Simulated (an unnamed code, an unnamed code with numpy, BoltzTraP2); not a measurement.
# Strain and the band edges of CsCuI2 (invented, CuAu-ordered zincblende type), part 2 of 2

Wanted: volume and shear deformation potentials of CsCuI2 (invented, CuAu-ordered zincblende type), with elastic constants from the same runs. The cell was relaxed beforehand at this level; its volume lies 12.7 % under that of the starting entry.

unnamed code; DFT PBE, scalar-relativistic, plane waves, PAW.

So far. Step 5 (Strained cell: uniform, -0.5 %): The pressure is 0.24 GPa.

## 8. Strained cell: along z, +0.5 %

A stretch along z gives the potentials and stresses for that axis.

The cell differs from the one that the last finished run ended in (a 4.737 → 4.761 Å, c 8.215 → 8.256 Å).

Input file input.yaml:

```yaml
crystal:
  lattice:
    - [4.7606899154, 0.0, 0.0]
    - [0.0, 4.7606899154, 0.0]
    - [0.0, 0.0, 8.2560356557]
  atoms:
    - { symbol: Cs, position: [0.0, 0.0, 0.0] }
    - { symbol: Cu, position: [0.5, 0.5, 0.5] }
    - { symbol: I, position: [0.0, 0.5, 0.3424236186] }
    - { symbol: I, position: [0.5, 0.0, 0.6575763814] }
kpoints:
  mp_grid: { grid: [6, 6, 4] }
hamiltonian:
  xc: pbe
scf:
  occupations: { method: gaussian, width: 0.01 }
  n_extra_bands: 7
output:
  forces: true
  stress: true
  eigenvalues: true
  eigenstates:
    kpoints:
      - [0.0, 0.0, 0.0]
      - [-0.103234302, -0.103234302, 0.0]
      - [-0.103234302, 0.103234302, 0.0]
  write_potential: true
  volumetric_format: npy
relax:
  adjacent_minimum: "off"
  f_tol: 0.002
  max_steps: 30
```

The run is started by

```sh
$ dft run input.yaml --threads 2 --pin off --max-ram 5120MiB --backend cpu --events-out ev --progress --plain --runs-dir out
```

Numbers of over 12 decimals in the logs are rounded to 6 here.

Output:

```text
[...]
Crystal: 4 atoms, lattice volume = 187.116 Å³
Basis set: ecut = 420 eV, 3619 PW (Γ), exchange–correlation on 64×64×120 points (8 copies of the dense FFT grid, shifted against one another)
Bands: 38, of which v1, the nominal top of the filled ones, is band 31 counted from 1 (30 counted from 0)
Symmetry: 8 space group operations
[...]
k-point 29: bands = [... 27 lower, 3.3031, 3.3031, 3.6500, 3.7557, 7.2294, 7.8645, 7.8645, 8.6663, ... 3 higher]
--- Relaxed structure (2 steps of the walk, 2 accepted, 0 SCFs on fresh bases) ---
  F+E_penalty+E_count = -27324.56751890 eV   max|allowed force component| = 3.969e-4 eV/Å
  atoms:
    - { symbol: Cs, position: [0, 0.0, 0.0] }
    - { symbol: Cu, position: [0.5, 0.5, 0.5] }
    - { symbol: I, position: [0, 0.5, 0.342314] }
    - { symbol: I, position: [0.5, 0.0, 0.657686] }
[key lines of the parts left out:]
SCF converged after 5 iterations
Free energy (F): -27324.567519 eV
Fermi energy:    4.897550 eV
P = ⅓ Tr σ = -0.0961 GPa (-0.961 kbar)
```

Wall time 25 s (2 threads of Intel Xeon Platinum 8259CL at 2.50GHz (Skylake/Cascade Lake), shared host); peak memory 0.6 GiB.

From the run's Fermi level; bands 1 to 31 are filled. Levels at the listed points:

```csv
k1,k2,k3,band 29 (eV),band 30 (eV),band 31 (eV),band 32 (eV),band 33 (eV),band 34 (eV)
0,0,0,-0.6994,-0.6989,-0.6989,0.6519,2.113,2.799
-0.1032,-0.1032,0,-0.9067,-0.8348,-0.6156,1.077,2.378,2.899
-0.1032,0.1032,0,-0.9067,-0.8348,-0.6156,1.077,2.378,2.899
```

## 9. Strained cell: along z, -0.5 %

The same strain reversed: the difference of the two runs gives the linear term.

The cell differs from the one that the last finished run ended in (c 8.256 → 8.174 Å).

input.yaml: that of step 8 with these lines changed.

```diff
@@ -4,3 +4,3 @@
     - [0.0, 4.7606899154, 0.0]
-    - [0.0, 0.0, 8.2560356557]
+    - [0.0, 0.0, 8.1738860472]
   atoms:
```

Output:

```text
[...]
Crystal: 4 atoms, lattice volume = 185.254 Å³
Basis set: ecut = 420 eV, 3611 PW (Γ), exchange–correlation on 64×64×120 points (8 copies of the dense FFT grid, shifted against one another)
Bands: 38, of which v1, the nominal top of the filled ones, is band 31 counted from 1 (30 counted from 0)
Symmetry: 8 space group operations
[...]
--- Relaxed structure (2 steps of the walk, 2 accepted, 0 SCFs on fresh bases) ---
  F+E_penalty+E_count = -27324.56757978 eV   max|allowed force component| = 3.228e-4 eV/Å
  atoms:
    - { symbol: Cs, position: [0, 0.0, 0.0] }
    - { symbol: Cu, position: [0.500000, 0.500000, 0.500000] }
    - { symbol: I, position: [0, 0.500000, 0.342532] }
    - { symbol: I, position: [0.500000, 0.0, 0.657468] }
[key lines of the parts left out:]
SCF converged after 5 iterations
Free energy (F): -27324.567580 eV
Fermi energy:    4.986071 eV
P = ⅓ Tr σ = 0.0965 GPa (0.965 kbar)
```

The job ended after 25 s (2 threads; peak memory 0.6 GiB; 48 s of CPU time).

From the run's Fermi level; bands 1 to 31 are filled. Levels at the listed points:

```csv
k1,k2,k3,band 29 (eV),band 30 (eV),band 31 (eV),band 32 (eV),band 33 (eV),band 34 (eV)
0,0,0,-0.7241,-0.7241,-0.7169,0.6603,2.096,2.831
-0.1032,-0.1032,0,-0.9356,-0.8615,-0.6277,1.089,2.363,2.928
-0.1032,0.1032,0,-0.9356,-0.8615,-0.6277,1.089,2.363,2.928
```

## 10. Deformation potentials

Levels of different cells share no zero. Differences between bands need none; single edges are taken against the potential at the nuclei and a deep semicore band.

This step: DFT PBE, scalar-relativistic, plane waves, PAW (unnamed code with numpy post-processing).

This step gave:

* modulus for uniform scaling (Voigt): 15.5 GPa
* conduction volume potential: -3.091 eV, from the deepest semicore band
* valence volume potential: -1.804 eV, from the deepest semicore band
* longitudinal constants: 20.6, 20.6, 29.3 GPa, along x, y and z of the run's Cartesian frame, ions relaxed
* effective acoustic potentials: 3.62, 2.02 eV, electrons and holes, as the scattering model takes them: the volume part, with a shear part where a uniaxial potential or b and d were obtained; below cubic symmetry the r.m.s. over the strain directions that were run, each counted once
* bulk modulus: 13.1 GPa
* volume deformation potential of the gap: -1.287 eV, dE_gap/dlnV
* pressure coefficient of the gap: 62.1 meV/GPa

Central differences at +-0.005; hydro per unit volume strain; mean over a degenerate set; potential at the nuclei: smooth potential under a Gaussian of 0.2 Å, mean over atoms; neither reference gives absolute potentials. Deformation, by row:

```csv
strain,band,point,kx (Å⁻¹),ky (Å⁻¹),kz (Å⁻¹),"dE/d(strain), from the electrostatic potential at the nuclei (eV)",the same from the deepest semicore band (eV),lowest branch less the mean (eV),highest branch less the mean (eV)
hydro,conduction,Γ,0,0,0,-1.815,-3.091,-,-
hydro,valence,Γ-M 0.21,-0.136,-0.136,0,-0.528,-1.804,-,-
xx,conduction,Γ,0,0,0,-1.793,-2.358,-,-
xx,valence,Γ-M 0.21,-0.136,-0.136,0,-0.841,-1.406,-,-
zz,conduction,Γ,0,0,0,-1.837,-4.537,-,-
zz,valence,Γ-M 0.21,-0.136,-0.136,0,0.215,-2.485,-,-
```

One per cent more volume, by uniform scaling, moves the gap of 1.28 eV by -13 meV.

## 11. Summary of results

```json
{
 "modulus for uniform scaling (Voigt)": "15.5 GPa",
 "conduction volume potential": "-3.091 eV, from the deepest semicore band",
 "valence volume potential": "-1.804 eV, from the deepest semicore band",
 "longitudinal constants": "20.6, 20.6, 29.3 GPa, along x, y and z of the run's Cartesian frame, ions relaxed",
 "effective acoustic potentials": "3.62, 2.02 eV, electrons and holes, as the scattering model takes them: the volume part, with a shear part where a uniaxial potential or b and d were obtained; below cubic symmetry the r.m.s. over the strain directions that were run, each counted once",
 "bulk modulus": "13.1 GPa",
 "volume deformation potential of the gap": "-1.287 eV, dE_gap/dlnV",
 "pressure coefficient of the gap": "62.1 meV/GPa"
}
```

What this shows: The gap changes by -1.29 eV per unit of uniform volume strain, and by 62 meV per GPa of hydrostatic pressure. Uniform shrinking of the cell opens the gap. Pressure strains the axes unevenly, so the pressure coefficient follows from the strain along each axis and is not the volume potential over the bulk modulus. Differences between bands need no reference. Shifts of a single edge depend on the reference, and neither one used here is absolute. Spin–orbit coupling is left out, which can shift and split bands of the heavier elements. The structure was built on a prototype and is not known to exist; its stability against other structures was not tested. Below cubic symmetry pressure strains the axes unequally, so the pressure coefficient is built from the potentials along the axes and differs from −a/B.

[Launcher and loader lines and one remark on files are left out of these logs.]

[Logs are printed without paths, hosts, clocks, repeated set-up lines and the standing remarks that a program may print on its own settings, such as how far it seeks lower states.]

[Hosts, paths, dates, database ids (printed as entryN), source tags and the programs' standing remarks are cut or masked in the printed files.]
